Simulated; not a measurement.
# BiSb (model cell, started as rocksalt type): a soft mode frozen in

Wanted: the energy along a soft mode of BiSb (model cell, started as rocksalt type) and the structure at the end.

Calculated with an electronic-structure code; DFT PBE, scalar-relativistic, plane waves, PAW.

The structure was built from a prototype and need not be the compound's stable phase.

## 1. The structure

The structure is cubic, space group Fm-3m (No. 225). Conventional cell: a = 6.396 Å, b = 6.396 Å, c = 6.396 Å, α = 90.00°, β = 90.00°, γ = 90.00°. Nearest to Sb lie 6 Bi at 3.20 Å. Nearest to Bi lie 6 Sb at 3.20 Å. Farther neighbours are not listed.

## 2. Response at finite wavevector

The cell comes from relaxations at this level that are not shown. Stability and thermal properties need the whole zone. Linear response on a 4×4×4 q mesh gives force constants as far as a supercell of that size would.

Input file input.yaml:

```yaml
crystal:
  lattice:
    - [0.0, 3.1978333823, 3.1978333823]
    - [3.1978333823, 0.0, 3.1978333823]
    - [3.1978333823, 3.1978333823, 0.0]
  atoms:
    - { symbol: Sb, position: [0.0, 0.0, 0.0] }
    - { symbol: Bi, position: [0.5, 0.5, 0.5] }
kpoints:
  mp_grid: { grid: [12, 12, 12] }
hamiltonian:
  xc: pbe
scf:
  occupations: { method: methfessel_paxton, width: 0.2 }
output:
  eigenvalues: true
phonons:
  method: dfpt
  qmesh: [4, 4, 4]
  temperatures: { t_max: 1000, t_step: 50 }
  qpath:
    path:
      - [[0.0, 0.0, 0.0], [0.5, 0.0, 0.5], [0.625, 0.25, 0.625]]
      - [[0.375, 0.375, 0.75], [0.0, 0.0, 0.0], [0.5, 0.5, 0.5], [0.5, 0.25, 0.75], [0.5, 0.0, 0.5]]
    npoints: 10
```

Started as:

```sh
$ dft run input.yaml --threads 4 --pin off --max-ram 7168MiB --backend cpu --events-out ev --progress --plain --runs-dir out
```

Numbers of over 12 decimals in the logs are rounded to 6 here.

Output:

```text
Engine: dft, aarch64-unknown-linux-gnu
Pseudopotentials: kind: paw
Pseudopotential: Sb, paw, valence charge 15, recommended cutoff 420 eV (normal), Sb.paw
Pseudopotential: Bi, paw, valence charge 15, recommended cutoff 420 eV (normal), Bi.paw
Functional definition: PBE
  parameter kappa = 0.804
  parameter beta = 0.066725
  exchange = pbe_x(kappa = kappa, mu = beta*pi^2/3)
  correlation = pbe_c(beta = beta)
Crystal: 2 atoms, lattice volume = 65.403 Å³
Basis set: ecut = 420 eV, 1243 PW (Γ), exchange–correlation on 64×64×64 points (8 copies of the dense FFT grid, shifted against one another)
Bands: 19, of which v1, the nominal top of the filled ones, is band 15 counted from 1 (14 counted from 0)
Symmetry: 48 space group operations
k-points: 72 of 1728
Non-local potential: Sb, projectors of the file, l = 0: 2, l = 1: 2, l = 2: 2, l = 3: 2
Non-local potential: Bi, projectors of the file, l = 0: 2, l = 1: 2, l = 2: 2, l = 3: 2
PAW form: soft (Blöchl's): semilocal exchange-correlation on the pseudo side does not see the compensation charge
PAW one-centre angular grid: Sb, 590 points (default); XC on 64 Gauss nodes
PAW one-centre angular grid: Bi, 590 points (default); XC on 64 Gauss nodes
Initial density: superposition of atomic densities (neutral atoms: chi_scale 0, normalization atom), corrected by the library's trained network
Initial wavefunctions: pseudopotential atomic-orbital guess
Functional: x = pbe(κ = 0.804, μ = 0.219515), c = pbe(β = 0.066725)
SCF iter   1: F=—  HF=-18880.964592 eV  |F-HF|=—  |Δ(HF+E_count)|=         —  Δρ=1.33e-3  dr2=2.14e-3  ethr=1.77e-3  ⟨swp⟩=5.7  Hψ=6646  notcnv=0
preconditioner: auto → Kerker (q_TF=auto, 2.396 Å⁻¹)  [metal: Δε(μ)=0.033 eV  Ē_g=8.641 eV  σ=0.200 eV  W_gap=0.14  n_scr=14 (ndim 8)  ℏωp=14.5 eV  f_vac=0.003  D(μ)=0.75/eV (n_scr^D=0)]
SCF iter   2: F=—  HF=-18880.962558 eV  |F-HF|=—  |Δ(HF+E_count)|=   2.03e-3  S|Δr|=    0.00e0  Δρ=6.56e-4  dr2=5.13e-4  ethr=7.12e-6  ⟨swp⟩=2.4  Hψ=2948  notcnv=0
SCF iter   3: F=—  HF=-18880.962536 eV  |F-HF|=—  |Δ(HF+E_count)|=   2.17e-5  S|Δr|=    0.00e0  Δρ=2.21e-4  dr2=3.27e-5  ethr=1.71e-6  ⟨swp⟩=2.6  Hψ=2222  notcnv=0
SCF iter   4: F=—  HF=-18880.962533 eV  |F-HF|=—  |Δ(HF+E_count)|=   3.07e-6  S|Δr|=    0.00e0  Δρ=1.04e-4  dr2=7.08e-6  ethr=1.09e-7  ⟨swp⟩=2.2  Hψ=2196  notcnv=0
SCF iter   5: F=—  HF=-18880.962546 eV  |F-HF|=—  |Δ(HF+E_count)|=   1.33e-5  S|Δr|=    0.00e0  Δρ=3.74e-5  dr2=1.08e-6  ethr=2.36e-8  ⟨swp⟩=2.0  Hψ=2451  notcnv=0
SCF iter   6: F=—  HF=-18880.962543 eV  |F-HF|=—  |Δ(HF+E_count)|=   2.88e-6  S|Δr|=    0.00e0  Δρ=1.17e-5  dr2=1.12e-7  ethr=3.61e-9  ⟨swp⟩=3.0  Hψ=2511  notcnv=0
SCF iter   7: F=—  HF=-18880.962543 eV  |F-HF|=—  |Δ(HF+E_count)|=   7.09e-9  S|Δr|=    0.00e0  Δρ=1.74e-6  dr2=2.51e-9  ethr=3.74e-10  ⟨swp⟩=2.0  Hψ=2452  notcnv=0
SCF iter   8: F=—  HF=-18880.962543 eV  |F-HF|=—  |Δ(HF+E_count)|=   4.07e-9  S|Δr|=    0.00e0  Δρ=1.09e-6  dr2=5.58e-10  ethr=8.36e-12  ⟨swp⟩=2.0  Hψ=2112  notcnv=0
SCF iter   9: F=—  HF=-18880.962543 eV  |F-HF|=—  |Δ(HF+E_count)|=  1.67e-10  S|Δr|=    0.00e0  Δρ=3.87e-7  dr2=8.61e-11  ethr=1.86e-12  ⟨swp⟩=2.0  Hψ=2024  notcnv=0
SCF iter  10: F=-18880.962543 eV  HF=-18880.962543 eV  |F-HF|=3.64e-12  |Δ(HF+E_count)|=  1.82e-11  S|Δr|=    0.00e0  Δρ=4.15e-8  dr2=1.15e-12  ethr=1.00e-12  ⟨swp⟩=5.0  Hψ=7250  notcnv=0
SCF 1 converged in 10 iterations: F = -18880.962543 eV  dr2 = 1.15e-12
  greatest PAW one-centre occupation: 0.996 electrons in one spin orbital (limit 2), on the Sb atom at site 0 (counted from 0), in its partial waves of l = 2
Initial density: read from a saved state, or passed on in memory by an earlier SCF of this step, an earlier step, the calling program or the single point that the run made first
iter 1 solved again at ethr=1.98e-7 eV; its pass at ethr=3.10e-3 eV (dr2=5.94e-5 eV) is discarded
SCF iter   1: F=—  HF=-18880.962544 eV  |F-HF|=—  |Δ(HF+E_count)|=         —  Δρ=2.00e-6  dr2=1.84e-9  ethr=1.98e-7  ⟨swp⟩=3.7  Hψ=10742  notcnv=0
eigensolver tolerance schedule: the retry pair's looser diagonalisation over-reported the residual by 32329.67 of it (diagonalisation noise at an unbounded share of the residual, at the tolerance the schedule requests for it); recorded, not acted on — ethr = c·dr2/N_el stays at c = 1.0e-1
preconditioner: auto → Kerker (q_TF=auto, 2.396 Å⁻¹)  [metal: Δε(μ)=0.048 eV  Ē_g=8.642 eV  σ=0.200 eV  W_gap=0.20  n_scr=14 (ndim 8)  ℏωp=14.5 eV  f_vac=0.001  D(μ)=0.76/eV (n_scr^D=0)]
SCF iter   2: F=—  HF=-18880.962543 eV  |F-HF|=—  |Δ(HF+E_count)|=   5.30e-7  S|Δr|=    0.00e0  Δρ=1.19e-6  dr2=7.29e-10  ethr=6.12e-12  ⟨swp⟩=3.7  Hψ=3733  notcnv=0
SCF iter   3: F=—  HF=-18880.962543 eV  |F-HF|=—  |Δ(HF+E_count)|=  2.51e-10  S|Δr|=    0.00e0  Δρ=7.41e-7  dr2=2.64e-10  ethr=2.43e-12  ⟨swp⟩=2.2  Hψ=2457  notcnv=0
SCF iter   4: F=—  HF=-18880.962543 eV  |F-HF|=—  |Δ(HF+E_count)|=  1.13e-10  S|Δr|=    0.00e0  Δρ=3.66e-7  dr2=6.05e-11  ethr=1.00e-12  ⟨swp⟩=2.6  Hψ=2444  notcnv=0
SCF iter   5: F=—  HF=-18880.962543 eV  |F-HF|=—  |Δ(HF+E_count)|=  1.09e-11  S|Δr|=    0.00e0  Δρ=2.44e-7  dr2=2.75e-11  ethr=1.00e-12  ⟨swp⟩=1.0  Hψ=1368  notcnv=0
SCF iter   6: F=-18880.962543 eV  HF=-18880.962543 eV  |F-HF|=7.28e-12  |Δ(HF+E_count)|=  1.09e-11  S|Δr|=    0.00e0  Δρ=1.44e-7  dr2=9.50e-12  ethr=1.00e-12  ⟨swp⟩=1.0  Hψ=3042  notcnv=0
SCF 2 converged in 6 iterations: F = -18880.962543 eV  dr2 = 9.50e-12
phonons: the bands overlap, so this run is a metal and interpolates without the dipole-dipole term. If the crystal is really an insulator or semiconductor, its LO-TO splitting is missing
NSCF: frozen V_eff on 72 k-points
WARN: eigensolver did not converge in 4 slots of this pass, the one above among them; of largest residual over every band (k=6): 1 band(s) unlocked (lowest unlocked band 18, counted from 0; max residual 5.77e-3 eV among the unlocked bands, 5.77e-3 eV over every band); of lowest unlocked band (k=6): band 18
NSCF: frozen V_eff on 163 k-points
DFPT response loops at q = (0, 0, 0) (fractional): preconditioner auto → Kerker (q_TF=auto, 2.396 Å⁻¹) (partly filled bands, converged f_vac=0.001); β = 1.00, the filter's whole step (`scf.mixing.beta` (0.50) is not read by the response loops under this deck's `scf.mixing.preconditioner`; to damp them name `kerker` or `kerker_dos`, under which they read `scf.mixing.beta`, and type it under 1.00, their step now; both keys bind the ground state too); Broyden in place of MSR1
NSCF: frozen V_eff on 1872 k-points
DFPT response loops at q = (0, 0, 0.25) (fractional): mixed as the last ones told, above
NSCF: frozen V_eff on 952 k-points
DFPT response loops at q = (0, 0, -0.5) (fractional): mixed as the last ones told, above
NSCF: frozen V_eff on 1020 k-points
DFPT response loops at q = (0, 0.25, 0.25) (fractional): mixed as the last ones told, above
NSCF: frozen V_eff on 3456 k-points
DFPT response loops at q = (0, 0.25, -0.5) (fractional): mixed as the last ones told, above
NSCF: frozen V_eff on 1872 k-points
DFPT response loops at q = (0, 0.25, -0.25) (fractional): mixed as the last ones told, above
NSCF: frozen V_eff on 560 k-points
DFPT response loops at q = (0, -0.5, -0.5) (fractional): mixed as the last ones told, above
NSCF: frozen V_eff on 1020 k-points
DFPT response loops at q = (0.25, -0.5, -0.25) (fractional): mixed as the last ones told, above
SCF converged after 10 iterations
Stability not checked: this state was not tested for a lower state beside it, because cold or Methfessel-Paxton smearing, or corrected tetrahedra, fill the levels in a way that the test cannot read (fill_not_monotonic; see scf.lower_state_search)
Free energy (F): -18880.962543 eV
Harris-Foulkes:  -18880.962543 eV  (|F-HF|=3.64e-12)
Internal energy: -18880.964406 eV  (E = F + TS)
E sigma→0 (E₀):  -18880.963009 eV
Entropy (-TS):   0.001863 eV (0.931 meV/atom)
Fermi energy:    9.708509 eV
--- Per-component energies (eV) ---
  E_band       = -278.390930
  E_kinetic    = 508.147713
  E_local      = -3129.575753  (includes V_loc(G=0)·N_el)
  E_nonlocal   = 922.310450
  E_hartree    = 1220.682677
  E_xc         = -289.381892
  E_vxc        = -240.015000  (∫ρ·V_xc dr)
  E_paw        = -15238.507864  (= ΣΔE_a)
  E_vpaw       = -780.623222  (= ΣTr[D̂ρ^β])
  E_aug_tail   = -0.000439  (compensation charges beyond the density's cutoff)
  E_ewald      = -2874.639298
  E_smearing   = 0.001863  (= −TS)
  E_closure    = 0.000000  (closes the sum)
  Σ components = -18880.962543   (vs F -18880.962543, Δ=0.00e0)
--- Band table (eV; the first three rows and the last of 72) ---
  k-point 0: bands = [... 11 lower, 3.7087, 8.2869, 8.2869, 8.2869, 12.9025, 12.9025, 12.9025, 14.9038]
  k-point 1: bands = [... 11 lower, 3.4867, 8.3071, 8.3071, 8.3892, 12.5952, 12.6133, 12.6133, 14.7427]
  k-point 2: bands = [... 11 lower, 2.9123, 8.3733, 8.3733, 8.6162, 11.9399, 11.9632, 11.9632, 14.7056]
  k-point 71: bands = [... 11 lower, 0.9353, 5.3815, 5.3815, 9.7528, 10.0742, 15.0032, 15.0032, 15.6548]
--- Phonons (Γ-DFPT): 2 representative perturbations + reference (Σ response iterations 6) ---
  ASR residual: 2.275e-5 → 0.000e0 eV/Å²; symmetrization residual: 3.817e-5 eV/Å²
  ASR residual per site (eV/Å²): 5.59e-6 2.28e-5
  Γ frequencies (cm⁻¹): -111.51 -111.51 -111.51 0.00 0.00 0.00
--- Phonons (arbitrary-q DFPT): 8 irreducible q on the 4×4×4 mesh ---
  q = [0.0000, 0.0000, 0.0000] (star 1, of the zone-centre solve; hermiticity 2.17e-5, symmetrization 3.61e-12): -111.51 -111.51 -111.51 -0.00 -0.00 0.00
  q = [0.0000, 0.0000, 0.2500] (star 8, 2 solved perturbations on 936 of 1728 k-point pairs; hermiticity 1.06e-5, symmetrization 2.07e-12): 45.76 45.76 58.69 96.74 96.74 110.37
  q = [0.0000, 0.0000, -0.5000] (star 4, 2 solved perturbations on 476 of 1728 k-point pairs; hermiticity 3.09e-8, symmetrization 1.66e-8): 71.98 71.98 91.57 102.29 102.29 114.36
  q = [0.0000, 0.2500, 0.2500] (star 6, 4 solved perturbations in 1608 linear systems a pass and spin channel, the states on 510 of 1728 k-point pairs; hermiticity 3.89e-5, symmetrization 9.56e-13): 15.07 15.07 40.23 40.23 75.50 101.52
  q = [0.0000, 0.2500, -0.5000] (star 24, 4 solved perturbations in 5328 linear systems a pass and spin channel, the states on 1728 of 1728 k-point pairs; hermiticity 6.35e-5, symmetrization 2.14e-8): 48.41 50.76 58.31 85.53 89.14 101.53
  q = [0.0000, 0.2500, -0.2500] (star 12, 4 solved perturbations in 2892 linear systems a pass and spin channel, the states on 936 of 1728 k-point pairs; hermiticity 2.27e-5, symmetrization 7.54e-13): 25.61 40.35 67.69 82.38 96.83 107.30
  q = [0.0000, -0.5000, -0.5000] (star 3, 4 solved perturbations in 886 linear systems a pass and spin channel, the states on 280 of 1728 k-point pairs; hermiticity 7.86e-5, symmetrization 6.98e-9): 17.04 17.04 28.87 63.17 66.30 66.30
  q = [0.2500, -0.5000, -0.2500] (star 6, 4 solved perturbations in 1544 linear systems a pass and spin channel, the states on 510 of 1728 k-point pairs; hermiticity 2.84e-5, symmetrization 1.12e-8): 30.30 30.30 64.88 64.88 72.20 101.05
  sum rule: each row above includes the acoustic sum rule's correction from the zone centre's row sums; it moved no ω² by more than (0.17 cm⁻¹)²
  mesh force constants: q→R imaginary residual 2.40e-18; ASR residual 2.275e-5 → 0.000e0 eV/Å²; symmetrization residual 1.776e-15 eV/Å²
  interpolated dispersion: 62 rows × 6 modes
  density of states and harmonic sums: on the 20×20×20 q-mesh, interpolated from the force constants of a 4×4×4 supercell (no non-analytic term)
  largest difference from the sums on the solved wave vectors: F 5.50e-3 eV, S 8.18e-6 and C_V 2.13e-6 eV/K
  zero-point energy: 0.025188 eV/cell   skipped modes (ω ≤ 0): 47, of them read as no rigid motion or as one in doubt: 44 (8.188e-2 modes/cell left out, lowest -111.51 cm⁻¹)   left out of the sums: 1.37e-2 of the cell's modes: C_V's classical limit lies that fraction below 3 k_B per atom; for a crystal, a wire or a layer, F and S can be off by more, and a phonons.interpolated_qmesh denser along its periods is the remedy for the sampling
```

Wall time 7.1 min (4 threads of Arm Neoverse V2, shared host); peak memory 4 GiB; 27 min of CPU time.

The column dr2 measures how far the density is from self-consistency, as an energy; F and HF (Harris–Foulkes) agree once it is small.

Numbers from this step:

```
volume per atom                                         : 32.70 Å³
gap on the k-mesh                                       : 0 eV
sum-rule residual before enforcement                    : 2.28e-5 eV/Å²
lowest frequency on the path                            : -111.5 cm⁻¹
point group                                             : m-3m
highest frequency on the path or at a solved wavevector : 126.7 cm⁻¹
highest optical mode at the zone centre (no LO-TO term) : -111.5 cm⁻¹
lowest optical zone-centre mode                         : -111.5 cm⁻¹
lowest mode on the q mesh (acoustic modes at Γ apart)   : -111.5 cm⁻¹
```

Frequencies (cm⁻¹) solved at each irreducible wavevector; negative means imaginary. Frequencies by wavevector, by row:

| q in reciprocal lattice units | star | mode 1 | mode 2 | mode 3 | mode 4 | mode 5 | mode 6 |
| --- | --- | --- | --- | --- | --- | --- | --- |
| 0 0 0 | 1 | -111.5 | -111.5 | -111.5 | 0 | 0 | 0 |
| 0 0 0.25 | 8 | 45.8 | 45.8 | 58.7 | 96.7 | 96.7 | 110.4 |
| 0 0 -0.5 | 4 | 72 | 72 | 91.6 | 102.3 | 102.3 | 114.4 |
| 0 0.25 0.25 | 6 | 15.1 | 15.1 | 40.2 | 40.2 | 75.5 | 101.5 |
| 0 0.25 -0.5 | 24 | 48.4 | 50.8 | 58.3 | 85.5 | 89.1 | 101.5 |
| 0 0.25 -0.25 | 12 | 25.6 | 40.4 | 67.7 | 82.4 | 96.8 | 107.3 |
| 0 -0.5 -0.5 | 3 | 17 | 17 | 28.9 | 63.2 | 66.3 | 66.3 |
| 0.25 -0.5 -0.25 | 6 | 30.3 | 30.3 | 64.9 | 64.9 | 72.2 | 101 |

Interpolated from a 4×4×4 q mesh. The phonon branches at the labelled points (cm⁻¹):

| point | branch 1 | branch 2 | branch 3 | branch 4 | branch 5 | branch 6 |
| --- | --- | --- | --- | --- | --- | --- |
| Γ | -112 | -112 | -112 | 0 | 0 | 0 |
| halfway | 15 | 15 | 40 | 40 | 76 | 102 |
| X | 17 | 17 | 29 | 63 | 66 | 66 |
| halfway | 27 | 33 | 34 | 63 | 76 | 83 |
| U | 38 | 38 | 49 | 55 | 90 | 105 |
| jump to K | 38 | 38 | 49 | 55 | 90 | 105 |
| halfway | 28 | 59 | 60 | 71 | 105 | 115 |
| Γ | -112 | -112 | -112 | 0 | 0 | 0 |
| halfway | 46 | 46 | 59 | 97 | 97 | 110 |
| L | 72 | 72 | 92 | 102 | 102 | 114 |
| halfway | 47 | 52 | 74 | 86 | 90 | 106 |
| W | 30 | 30 | 65 | 65 | 72 | 101 |
| halfway | 32 | 34 | 43 | 64 | 72 | 94 |
| X | 17 | 17 | 29 | 63 | 66 | 66 |

The phonon branches as a text plot (rows in cm⁻¹):

```
    122 |                                    ****
    112 |                  ******           **** *****
    102 |    ****        **    ***              ***** ********
     92 |        *      *******  *          *   *** ***       *
     82 |         **   **    ***           *   *   ******
     72 |   *  **   * **    *   * **       *  * ****  ***********
     62 |    **     ****** * *******        ****   ***   ********
     52 |   *    ***      * *  * *         * *       **      *
     42 |  *   **       *******   **      * *          **
     32 |    **  ********* *   ** ***    ***            *********
     22 | ***   *   * **     **  *  **   **                    **
     13 | *    *     *      *        *  *
      3 |*                            **
     -7 |
    -17 |    **
    -27 |                         **
    -37 |                                 *
    -47 |  **
    -57 |                           *
    -67 |
    -77 |  *                        *    *
    -87 |
    -97 | *                          *
   -107 |**                          ****
         Γ           X  U|K            Γ         L        W     X
```

Symmetry leaves 8 wavevectors to solve. The lowest mode among them, the acoustic zeros apart, lies at Γ and is imaginary, 111.5i cm⁻¹, so the energy falls along it.

## 3. The mode frozen in, largest atomic shift 0 Å

The mode followed lies at Γ with frequency 111.5i cm⁻¹ and is 3-fold degenerate, the softest among the wavevectors solved. At small amplitude the distorted cell has space group no. 160 by a symmetry search on the positions. The undistorted cell that holds it gives the zero of energy on the same k mesh.

input.yaml, the sections that differ from step 2:

```yaml
output:
  forces: true
  stress: true
  eigenvalues: true
# crystal, kpoints, hamiltonian, scf: as in step 2
# phonons: removed
```

Output:

```text
[...]
Crystal: 2 atoms, lattice volume = 65.403 Å³
Basis set: ecut = 420 eV, 1243 PW (Γ), exchange–correlation on 64×64×64 points (8 copies of the dense FFT grid, shifted against one another)
Bands: 19, of which v1, the nominal top of the filled ones, is band 15 counted from 1 (14 counted from 0)
Symmetry: 48 space group operations
[...]
k-points: 72 of 1728
[...]
--- Band table (eV; the first three rows and the last of 72) ---
  k-point 0: bands = [... 11 lower, 3.7087, 8.2869, 8.2869, 8.2869, 12.9025, 12.9025, 12.9025, 14.9038]
  k-point 1: bands = [... 11 lower, 3.4868, 8.3071, 8.3071, 8.3893, 12.5952, 12.6133, 12.6133, 14.7427]
  k-point 2: bands = [... 11 lower, 2.9123, 8.3733, 8.3733, 8.6162, 11.9400, 11.9632, 11.9632, 14.7057]
  k-point 71: bands = [... 11 lower, 0.9353, 5.3815, 5.3815, 9.7528, 10.0743, 15.0032, 15.0032, 15.6548]
[key lines of the parts left out:]
SCF converged after 7 iterations
Free energy (F): -18880.962543 eV
Fermi energy:    9.708519 eV
P = ⅓ Tr σ = -0.0078 GPa (-0.078 kbar)
```

Wall time 1.2 s (4 threads); peak memory 0.39 GiB.

This step gave:

| Property | Result |
| --- | --- |
| pressure | -0.007848 GPa |
| energy from the undistorted cell | 0 meV/atom |

The run ends at a pressure of -0.01 GPa.

## 4. The mode frozen in, largest atomic shift 0.22 Å

The atoms are moved along the unstable eigenvector, the largest shift by 0.22 Å, with the cell fixed.

input.yaml, the sections that differ from step 3:

```yaml
crystal:
  lattice:
    - [0.0, 3.1978333823, 3.1978333823]
    - [3.1978333823, 0.0, 3.1978333823]
    - [3.1978333823, 3.1978333823, 0.0]
  atoms:
    - { symbol: Sb, position: [-0.0595795859, 0.019859862, 0.019859862] }
    - { symbol: Bi, position: [0.5347133529, 0.4884288824, 0.4884288824] }
# kpoints, hamiltonian, scf, output: as in step 3
```

Output:

```text
[...]
Crystal: 2 atoms, lattice volume = 65.403 Å³
Basis set: ecut = 420 eV, 1243 PW (Γ), exchange–correlation on 64×64×64 points (8 copies of the dense FFT grid, shifted against one another)
Bands: 19, of which v1, the nominal top of the filled ones, is band 15 counted from 1 (14 counted from 0)
Symmetry: 6 space group operations
[...]
k-points: 189 of 1728 (time reversal used)
[...]
--- Band table (eV; the first three rows and the last of 189) ---
  k-point 0: bands = [... 11 lower, 3.8233, 8.1848, 8.1848, 8.5465, 12.2629, 12.8057, 12.8057, 15.0956]
  k-point 1: bands = [... 11 lower, 3.5879, 8.1879, 8.2741, 8.5667, 12.1262, 12.5719, 12.6151, 14.8363]
  k-point 2: bands = [... 11 lower, 2.9847, 8.2022, 8.4268, 8.6599, 11.7007, 12.0813, 12.1328, 14.6720]
  k-point 188: bands = [... 11 lower, 0.8041, 8.7569, 8.7569, 8.7898, 10.0092, 10.0092, 10.5023, 17.2226]
[key lines of the parts left out:]
SCF converged after 6 iterations
Free energy (F): -18881.016220 eV
Fermi energy:    9.698271 eV
P = ⅓ Tr σ = 1.8995 GPa (18.995 kbar)
```

It took 4.5 s on 4 threads; peak memory 0.53 GiB.

This step gave:

- pressure: 1.900 GPa
- gap on the k-mesh: 0.1220 eV
- energy from the undistorted cell: -26.89 meV/atom

The energy, extrapolated to zero smearing, is -26.89 meV/atom against the undistorted cell.

The run ends at a pressure of 1.90 GPa, with forces up to 0.22 eV/Å.

[end of part 1 of 3]

[Logs are printed without paths, hosts, clocks, repeated set-up lines and the standing remarks that a program may print on its own settings, such as how far it seeks lower states.]

[Hosts, paths, dates, database ids (printed as entryN), source tags and the programs' standing remarks are cut or masked in the printed files.]
